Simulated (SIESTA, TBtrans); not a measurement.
# Green-function transport: 13 atomic layers of AlAs(001), As-terminated, between Pd(100) leads (relaxed at zero bias, lead layers held), part 2 of 3

Which level of theory is enough for the transmission of 13 atomic layers of AlAs(001), As-terminated, between Pd(100) leads (relaxed at zero bias, lead layers held)? The current runs along the third cell vector; the first and last atoms are layers of the leads.

SIESTA 5.4.2 and TBtrans 5.4.2; PBE, numerical atomic orbitals (DZP), PseudoDojo norm-conserving files converted to PSML; other levels are named step by step (the session's first sound run).

So far. Step 2 (Relaxing the channel): The path lists 4 of the run's 5 geometries; the energy of the last one is missing from the table. From the first geometry to the last the energy changes by -0.303 eV. Step 3 (The electrode): SIESTA lists orbital radii in bohr. The longest on the lead's atoms, 7.50 bohr, is 3.97 Å, so two such orbitals overlap up to 7.94 Å; the nearest atoms of layers two apart are 10.05 Å apart. The projectors of the pseudopotentials let the Hamiltonian reach a little farther than the overlap.

In doubt: a PseudoDojo file used here is known to give poor structures and forces, which bears on pressures, cells, forces and phonons.

### 4. The junction at zero bias, case PBE, DZP, periodic

This step: PBE, numerical atomic orbitals (DZP), PseudoDojo norm-conserving files converted to PSML; periodic run of the junction (SIESTA 5.4.2).

System of this step: 13 atomic layers of AlAs(001), As-terminated, between Pd(100) leads as built, then relaxed. The cell holds 39 atoms: 26 Pd, 7 As and 6 Al. Its edges and angles: a = 3.940 Å, b = 3.940 Å, c = 44.831 Å, α = 90.0°, β = 90.0°, γ = 90.0°. Regions: left electrode layer, 8 atoms (8 Pd); scattering region, 23 atoms (10 Pd, 7 As and 6 Al); right electrode layer, 8 atoms (8 Pd). The structure's axis is c.

The junction runs as a periodic cell, and its Hamiltonian is saved for the transmission.

DEV.fdf reads:

```
SystemLabel DEV
NumberOfAtoms 39
NumberOfSpecies 3
%block ChemicalSpeciesLabel
  1 46 Pd
  2 33 As
  3 13 Al
%endblock ChemicalSpeciesLabel
LatticeConstant 1.0 Ang
%block LatticeVectors
  3.940000 0.000000 0.000000
  0.000000 3.940000 0.000000
  0.000000 0.000000 44.831341
%endblock LatticeVectors
AtomicCoordinatesFormat Ang
%block AtomicCoordinatesAndAtomicSpecies
  0.000000 0.000000 0.985000 1
  1.970000 1.970000 0.985000 1
  1.970000 0.000000 2.955000 1
  0.000000 1.970000 2.955000 1
  0.000000 0.000000 4.925000 1
  1.970000 1.970000 4.925000 1
  1.970000 0.000000 6.895000 1
  0.000000 1.970000 6.895000 1
  0.000000 0.000000 8.902127 1
  1.970000 1.970000 8.851936 1
  1.970000 -0.000000 10.826100 1
  0.000000 1.970000 10.947727 1
  -0.000000 -0.000000 12.528078 2
  1.970000 0.000000 14.072189 3
  1.970000 1.970000 15.552217 2
  0.000000 1.970000 17.029981 3
  0.000000 -0.000000 18.497887 2
  1.970000 0.000000 19.964523 3
  1.970000 1.970000 21.429585 2
  0.000000 1.970000 22.895406 3
  0.000000 0.000000 24.361839 2
  1.970000 0.000000 25.831204 3
  1.970000 1.970000 27.310291 2
  0.000000 1.970000 28.790177 3
  -0.000000 -0.000000 30.333629 2
  1.970000 -0.000000 31.914616 1
  0.000000 1.970000 32.035548 1
  0.000000 -0.000000 33.959818 1
  1.970000 1.970000 34.010354 1
  1.970000 -0.000000 35.972271 1
  0.000000 1.970000 35.960470 1
  0.000000 0.000000 37.936341 1
  1.970000 1.970000 37.936341 1
  1.970000 0.000000 39.906341 1
  0.000000 1.970000 39.906341 1
  0.000000 0.000000 41.876341 1
  1.970000 1.970000 41.876341 1
  1.970000 0.000000 43.846341 1
  0.000000 1.970000 43.846341 1
%endblock AtomicCoordinatesAndAtomicSpecies
XC.Functional GGA
XC.Authors PBE
PAO.BasisSize DZP
PAO.EnergyShift 0.01 Ry
PAO.SplitNorm 0.15
Mesh.Cutoff 300 Ry
ElectronicTemperature 300 K
Spin non-polarized
MaxSCFIterations 200
SCF.MustConverge true
SCF.DM.Tolerance 0.0001
SCF.H.Tolerance 0.001 eV
SCF.Mixer.Method Pulay
SCF.Mixer.Weight 0.05
SCF.Mixer.History 10
WriteMullikenPop 1
%block kgrid.MonkhorstPack
  8 0 0 0.0
  0 8 0 0.0
  0 0 2 0.0
%endblock kgrid.MonkhorstPack
%block TS.Elecs
  Left
  Right
%endblock TS.Elecs
%block TS.Elec.Left
  HS ELEC.TSHS
  DM-init bulk
  chemical-potential Left
  semi-inf-direction -A3
  electrode-position 1
  bulk true
  Eta 0.0001 eV
  Out-of-core false
  tbt.Out-of-core false
%endblock TS.Elec.Left
%block TS.Elec.Right
  HS ELEC.TSHS
  DM-init bulk
  chemical-potential Right
  semi-inf-direction +A3
  electrode-position end -1
  bulk true
  Eta 0.0001 eV
  Out-of-core false
  tbt.Out-of-core false
%endblock TS.Elec.Right
%block TS.ChemPots
  Left
  Right
%endblock TS.ChemPots
%block TS.ChemPot.Left
  mu V/2
  contour.eq
    begin
      C-Left
      T-Left
    end
%endblock TS.ChemPot.Left
%block TS.Contour.C-Left
  part circle
  from -110.0 eV + V/2 to -10 kT + V/2
  points 40
  method g-legendre
%endblock TS.Contour.C-Left
%block TS.Contour.T-Left
  part tail
  from prev to inf
  points 10
  method g-fermi
%endblock TS.Contour.T-Left
%block TS.ChemPot.Right
  mu -V/2
  contour.eq
    begin
      C-Right
      T-Right
    end
%endblock TS.ChemPot.Right
%block TS.Contour.C-Right
  part circle
  from -110.0 eV - V/2 to -10 kT - V/2
  points 40
  method g-legendre
%endblock TS.Contour.C-Right
%block TS.Contour.T-Right
  part tail
  from prev to inf
  points 10
  method g-fermi
%endblock TS.Contour.T-Right
TS.Elecs.Neglect.Principal true
TS.Contours.Eq.Pole 2.5 eV
%block TS.Contours.nEq
  neq
%endblock TS.Contours.nEq
%block TS.Contour.nEq.neq
  part line
  from -|V|/2 - 5 kT to |V|/2 + 5 kT
  delta 0.02 eV
  method mid-rule
%endblock TS.Contour.nEq.neq
Diag.ParallelOverK true
SaveElectrostaticPotential true
DM.UseSaveDM true
SolutionMethod diagon
TS.HS.Save true
```

Started as:

```
> OMP_NUM_THREADS=1 mpirun -n 4 siesta DEV.fdf > periodic.scf0.out
```

What it wrote:

```text
[set-up: chosen lines alone; mixer, timer, moment and ruler lines and repeats of a warning are left out throughout]
                           *  WELCOME TO SIESTA  *
reinit: Reading from file DEV.fdf
reinit: System Label: DEV
Semicore shell(s) with  8 electrons included in the valence for Pd
Semicore shell(s) with 10 electrons included in the valence for As
# WARNING: This information might be incomplete!
siesta: System type = bulk
initatomlists: Number of atoms, orbitals, and projectors:     39   698   702
redata: Spin configuration                          = none
redata: Mesh Cutoff                                 =   300.0000 Ry
redata: Max. number of SCF Iter                     =      200
Total number of electrons:   591.000000
siesta: k-grid: Number of k-points = 77
Attempting to read DM from file... Failed...
InitMesh: MESH = 48 x 48 x 480 = 1105920
InitMesh: Mesh cutoff (required, used) =   300.000   316.826 Ry
[...]
iscf     Eharris(eV)        E_KS(eV)     FreeEng(eV)     dDmax    Ef(eV) dHmax(eV)
   scf:    1  -116044.926859  -116323.036033  -116323.157827  1.325214 -4.785920 63.407801
   scf:    2   -72517.953636  -102413.091145  -102413.173033  0.703541 -2.963377981.962080
   scf:    3  -114485.619116  -116281.227157  -116281.336418  0.706156 -4.611916 76.183696
   scf:    4  -116294.402288  -116388.659725  -116388.784344  0.158912 -4.713016 27.986203
   scf:    5  -116247.902404  -116356.662064  -116356.786500  0.070691 -4.720610 55.658253
   scf:    6  -116398.485802  -116403.748988  -116403.872694  0.044672 -4.723069 14.378980
   scf:    7  -116407.761217  -116406.270507  -116406.395847  0.027756 -4.721562 10.884767
   scf:    8  -116405.328046  -116406.610981  -116406.737934  0.021229 -4.722509 10.518912
   scf:    9  -116409.712237  -116408.733963  -116408.863403  0.023911 -4.725342  7.349454
   scf:   10  -116411.121895  -116410.287232  -116410.420201  0.038170 -4.743457  2.217523
   scf:   11  -116410.638917  -116410.652004  -116410.786555  0.038914 -4.785956  1.848548
   scf:   12  -116410.682555  -116410.699828  -116410.834444  0.003289 -4.790485  0.813417
   scf:   13  -116410.685399  -116410.705616  -116410.840026  0.006930 -4.794993  0.802637
   scf:   14  -116410.723314  -116410.717588  -116410.852366  0.003659 -4.800576  0.538827
   scf:   15  -116410.722678  -116410.721151  -116410.856403  0.003351 -4.806629  0.475468
   scf:   16  -116410.721707  -116410.723278  -116410.858996  0.002793 -4.811596  0.294580
   scf:   17  -116410.723808  -116410.724222  -116410.860301  0.001528 -4.813595  0.189285
   scf:   18  -116410.725038  -116410.724725  -116410.861084  0.001057 -4.814581  0.160255
   scf:   19  -116410.724787  -116410.724951  -116410.861729  0.001264 -4.813275  0.107758
   scf:   20  -116410.723340  -116410.724770  -116410.861544  0.000359 -4.813056  0.156490
   scf:   21  -116410.725096  -116410.725319  -116410.862538  0.001372 -4.811790  0.057805
   scf:   22  -116410.725192  -116410.725276  -116410.862608  0.000329 -4.811370  0.038065
   scf:   23  -116410.725275  -116410.725299  -116410.862670  0.000347 -4.810730  0.035210
   scf:   24  -116410.725185  -116410.725267  -116410.862689  0.000196 -4.810682  0.029286
   scf:   25  -116410.725263  -116410.725279  -116410.862713  0.000177 -4.810380  0.025463
   scf:   26  -116410.725345  -116410.725320  -116410.862741  0.000366 -4.809745  0.016221
   scf:   27  -116410.725364  -116410.725344  -116410.862751  0.000218 -4.809519  0.009338
   scf:   28  -116410.725313  -116410.725331  -116410.862753  0.000069 -4.809646  0.015360
   scf:   29  -116410.725365  -116410.725349  -116410.862763  0.000173 -4.809630  0.013054
   scf:   30  -116410.725335  -116410.725344  -116410.862766  0.000027 -4.809605  0.006763
   scf:   31  -116410.725340  -116410.725344  -116410.862771  0.000135 -4.809796  0.004374
   scf:   32  -116410.725334  -116410.725339  -116410.862771  0.000018 -4.809803  0.003208
   scf:   33  -116410.725334  -116410.725336  -116410.862771  0.000018 -4.809812  0.001575
   scf:   34  -116410.725328  -116410.725332  -116410.862771  0.000017 -4.809812  0.000986
SCF Convergence by DM+H criterion
max |DM_out - DM_in|         :     0.0000166274
max |H_out - H_in|      (eV) :     0.0009855983
SCF cycle converged after 34 iterations
[...]
siesta: E_KS(eV) =          -116410.7253
[...]
Max    0.138618    constrained
[...]
siesta: Final energy (eV):
siesta:  Band Struct. =  -18390.724135
siesta:       Kinetic =   46784.455522
siesta:       Hartree =  409681.929992
siesta:         Edftu =       0.000000
siesta:       Eso     =       0.000000
siesta:    Ext. field =       0.000000
siesta:         Exch. =  -18562.385973
siesta:         Corr. =   -1102.668685
siesta:     Bulk bias =       0.000000
siesta:   Exch.-corr. =  -19665.054658
siesta:  Ion-electron = -868932.471624
siesta:       Ion-ion =  315720.415436
siesta:       Ekinion =       0.000000
siesta: D3 dispersion =       0.000000
siesta:         Total = -116410.725332
siesta:         Fermi =      -4.809812
[...]
WARNING: BASIS_ENTHALPY and BASIS_HARRIS_ENTHALPY files are deprecated. They will be removed in future releases.
[...]
Job completed
Job completed
```

Run time: 13 min. Hardware: 4 MPI ranks of Arm Neoverse V2, shared host; peak memory 1.8 GiB.

This step gave:

- free energy: -116410.8628 eV
- Fermi energy: -4.810 eV
- orbitals: 698
- lead step: 0.01276 eV

This run is periodic; the leads' self-energies come in only at the next step. Counted from each run's Fermi level, the end layer's on-site energies lie 0.013 eV from those of the bulk electrode, a small step on average.

### 5. Transmission at zero bias, case PBE, DZP, periodic

This step: PBE, numerical atomic orbitals (DZP), PseudoDojo norm-conserving files converted to PSML; Hamiltonian of the periodic cell between leads' self-energies (TBtrans 5.4.2).

With the Hamiltonian fixed, the transmission follows on an energy grid along the real axis; no further self-consistency is needed.

TBT.fdf reads:

```
TS.Voltage 0 eV
TBT.HS DEV.TSHS
%block TBT.k
  14 0 0 0.0
  0 14 0 0.0
  0 0 1 0.0
%endblock TBT.k
%block TBT.Contour.line
  from -1.02 eV to 1.02 eV
  delta 0.04 eV
  method mid-rule
%endblock TBT.Contour.line
TBT.T.Bulk true
TBT.DOS.Gf true
TBT.T.Eig 0
TBT.Elecs.Eta 0.0001 eV
%include DEV.fdf
```

Started as:

```
> OMP_NUM_THREADS=1 mpirun -n 4 tbtrans TBT.fdf > periodic.tbt0.out
```

What it wrote:

```text
[set-up: chosen lines alone; mixer, timer, moment and ruler lines and repeats of a warning are left out throughout]
                           *  WELCOME TO TBtrans  *
reinit: Reading from file TBT.fdf
reinit: System Label: DEV
tbt: Number of transport k-points = 100
tbt: Electronic temperature (reference)             =  300.0000 K
tbt: No applied bias
tbt:           >> Electrodes <<
tbt: >> Left
tbt:   Chemical shift                               =    0.000000 eV
tbt:   Electronic temperature                       =  300.000000 K
tbt:   Electrode self-energy imaginary Eta          =  0.1000E-03 eV
tbt: >> Right
tbt:   Chemical shift                               =    0.000000 eV
tbt:   Electronic temperature                       =  300.000000 K
tbt:   Electrode self-energy imaginary Eta          =  0.1000E-03 eV
ts:              >> TBtrans contour <<
 Left principal cell is perfect!
 Right principal cell is perfect!
Region (23): [A]-device
  [ 9 -- 31 ]
  [ 1 -- 8 ]
  [ 9 -- 14 ]
  [ 32 -- 39 ]
  [ 25 -- 31 ]
Region (4): [TRI] device region
tbt: [memory] sum of electrode and sparse: 16.789 MB
tbt: Estimated file size of DEV.TBT.nc: 13.648 MB
[...]
Currents (ensure entire Fermi function window):
Left -> Right, V [V] / I [A]:  0.00000     V /  0.00000     A
Left -> Right, V [V] / P [W]:  0.00000     V /  0.00000     W
```

It took 6.9 min on 4 MPI ranks; peak memory 0.26 GiB.

Numbers from this step:

```yaml
transmission_at_the_fermi_level: 0.002486
open_channels_of_the_lead: 3.163
conductance: 0.002297 G₀
conductance_per_area: 1.15e12 S/m²
```

One spin. Table of transmission by energy, zero at the Fermi level:

energy (eV), transmission and a bar:
```
   -1.000     0.0081 #########
   -0.920     0.0051 #####
   -0.800     0.0032 ##
   -0.720     0.0026 ##
   -0.600     0.0022 #
   -0.520     0.0020 #
   -0.440     0.0019 #
   -0.320     0.0019 #
   -0.240     0.0020 #
   -0.160     0.0021 #
   -0.040     0.0025 ##
    0.000     0.0025 ##
    0.040     0.0018 #
    0.160     0.0148 #################
    0.240     0.0019 #
    0.320     0.0016 
    0.440     0.0013 
    0.520     0.0018 #
    0.600     0.0021 #
    0.720     0.0195 #######################
    0.800     0.0135 ################
    0.920     0.0197 ########################
    1.000     0.0245 ##############################
```

At the mean Fermi level; k in fractions of b1, b2. Transmission by k, the first 40 of 100 rows:

```tsv
k1	k2	weight	t
-0.4286	0	0.0102	0.004269
-0.3571	0	0.0102	0.002981
-0.2857	0	0.0102	1.81e-4
-0.2143	0	0.0102	0.001616
-0.1429	0	0.0102	0.004462
-0.07143	0	0.0102	0.0218
0	0	0.005102	0.02716
0.5	0	0.005102	0.004006
-0.4286	0.07143	0.0102	0.003388
-0.3571	0.07143	0.0102	0.00139
-0.2857	0.07143	0.0102	0.001722
-0.2143	0.07143	0.0102	0.007315
-0.1429	0.07143	0.0102	0.01253
-0.07143	0.07143	0.0102	0.0179
0	0.07143	0.0102	0.01902
0.07143	0.07143	0.0102	0.0179
0.1429	0.07143	0.0102	0.01253
0.2143	0.07143	0.0102	0.007315
0.2857	0.07143	0.0102	0.001722
0.3571	0.07143	0.0102	0.00139
0.4286	0.07143	0.0102	0.003388
0.5	0.07143	0.0102	0.002807
-0.4286	0.1429	0.0102	1.23e-4
-0.3571	0.1429	0.0102	4.63e-4
-0.2857	0.1429	0.0102	6.51e-4
-0.2143	0.1429	0.0102	4.70e-4
-0.1429	0.1429	0.0102	0.003514
-0.07143	0.1429	0.0102	0.004149
0	0.1429	0.0102	0.004551
0.07143	0.1429	0.0102	0.004149
0.1429	0.1429	0.0102	0.003514
0.2143	0.1429	0.0102	4.70e-4
0.2857	0.1429	0.0102	6.51e-4
0.3571	0.1429	0.0102	4.63e-4
0.4286	0.1429	0.0102	1.23e-4
0.5	0.1429	0.0102	6.09e-5
-0.4286	0.2143	0.0102	4.92e-5
-0.3571	0.2143	0.0102	3.37e-5
-0.2857	0.2143	0.0102	1.88e-4
-0.2143	0.2143	0.0102	7.78e-4
```

Mulliken DOS an atom, one spin over height of the atomic layer and energy from the Fermi level.

Values in states/eV, 12 rows by 16 columns, each cell a mean:
```
0.21 0.13 0.12 0.06 0.03 0.02 0.02 0.01 0.02 0.02 0.03 0.05 0.12 0.14 0.13 0.12
0.21 0.21 0.21 0.08 0.04 0.02 0.01 0.01 0.01 0.02 0.03 0.07 0.18 0.21 0.16 0.11
0.21 0.15 0.12 0.06 0.03 0.01 0.01 0.00 0.01 0.01 0.03 0.05 0.11 0.16 0.14 0.13
0.24 0.19 0.14 0.06 0.03 0.01 0.01 0.00 0.01 0.01 0.03 0.05 0.13 0.19 0.18 0.15
0.30 0.24 0.16 0.07 0.03 0.01 0.01 0.00 0.01 0.01 0.03 0.07 0.15 0.23 0.27 0.23
0.68 0.37 0.19 0.10 0.03 0.02 0.01 0.01 0.01 0.01 0.03 0.09 0.18 0.34 0.61 0.81
1.16 0.56 0.17 0.10 0.03 0.02 0.01 0.01 0.01 0.01 0.03 0.09 0.16 0.51 1.02 1.55
1.39 0.72 0.17 0.11 0.04 0.02 0.01 0.01 0.01 0.02 0.04 0.11 0.18 0.68 1.21 1.46
1.23 0.58 0.14 0.09 0.03 0.01 0.01 0.00 0.01 0.01 0.03 0.08 0.14 0.50 1.03 1.09
1.12 0.55 0.13 0.08 0.03 0.01 0.01 0.01 0.01 0.01 0.03 0.07 0.12 0.48 0.96 0.87
1.11 0.58 0.12 0.07 0.03 0.01 0.01 0.01 0.01 0.01 0.03 0.06 0.11 0.50 0.96 0.88
1.07 0.62 0.11 0.06 0.03 0.02 0.01 0.01 0.01 0.02 0.03 0.05 0.10 0.55 0.94 0.87
```
Columns: height of the atomic layer (Å) from 8.88 to 36.0 (not evenly spaced); rows upwards: energy from the Fermi level (eV) from -1 to 1.

One spin. Open channels of the lead against energy, zero at the Fermi level:

```tsv
energy (eV)	open channels of the lead
-1.000	4.45
-0.920	4.53
-0.880	4.36
-0.800	4.30
-0.720	4.36
-0.640	4.51
-0.600	4.65
-0.520	4.45
-0.440	4.55
-0.360	4.65
-0.320	4.73
-0.240	4.61
-0.160	4.95
-0.120	4.61
-0.040	3.65
0.000	3.16
0.040	2.69
0.120	1.98
0.160	1.98
0.240	1.47
0.320	1.19
0.360	1.19
0.440	1.31
0.520	1.31
0.600	1.29
0.640	1.33
0.720	1.33
0.800	1.33
0.880	1.45
0.920	1.45
1.000	1.45
```

One spin; device region. Density of states, device against energy, zero at the Fermi level; read off at these points:

```tsv
energy (eV)	density of states, device (states/eV)
-1.000	9.56
-0.960	9.38
-0.880	9.50
-0.840	9.48
-0.800	9.80
-0.720	9.57
-0.680	9.52
-0.640	9.31
-0.560	9.28
-0.520	9.74
-0.440	10.8
-0.400	10.5
-0.360	10.5
-0.320	14.1
-0.280	12.0
-0.240	12.2
-0.200	13.4
-0.160	13.6
-0.120	12.2
-0.080	11.6
-0.040	9.98
0.000	9.30
0.040	8.50
0.080	6.72
0.120	5.20
0.200	4.18
0.240	3.64
0.280	2.59
0.360	2.15
0.400	2.26
0.440	2.96
0.520	2.72
0.560	2.33
0.640	1.90
0.680	2.08
0.720	3.87
0.800	2.52
0.840	2.27
0.880	2.04
0.960	2.21
1.000	1.91
```

The conductance is 0.00230 G0. By hand: With G0 = 2e²/h = 77.48 µS, G = 0.00230 × 77.48 µS = 0.178 µS, a resistance of 5.62 MΩ a cell. Per area that is a resistance of 0.872 Ω µm². The largest transmission lies at normal incidence, 0.027.

(Continued in part 3 of 3.)

[Logs are printed without paths, hosts, clocks, repeated set-up lines and the standing remarks that a program may print on its own settings, such as how far it seeks lower states.]

[Hosts, paths, dates, database ids (printed as entryN), source tags and the programs' standing remarks are cut or masked in the printed files.]

[The hand estimate by Mott's formula is printed only where it lies within 25 % of the full integral.]
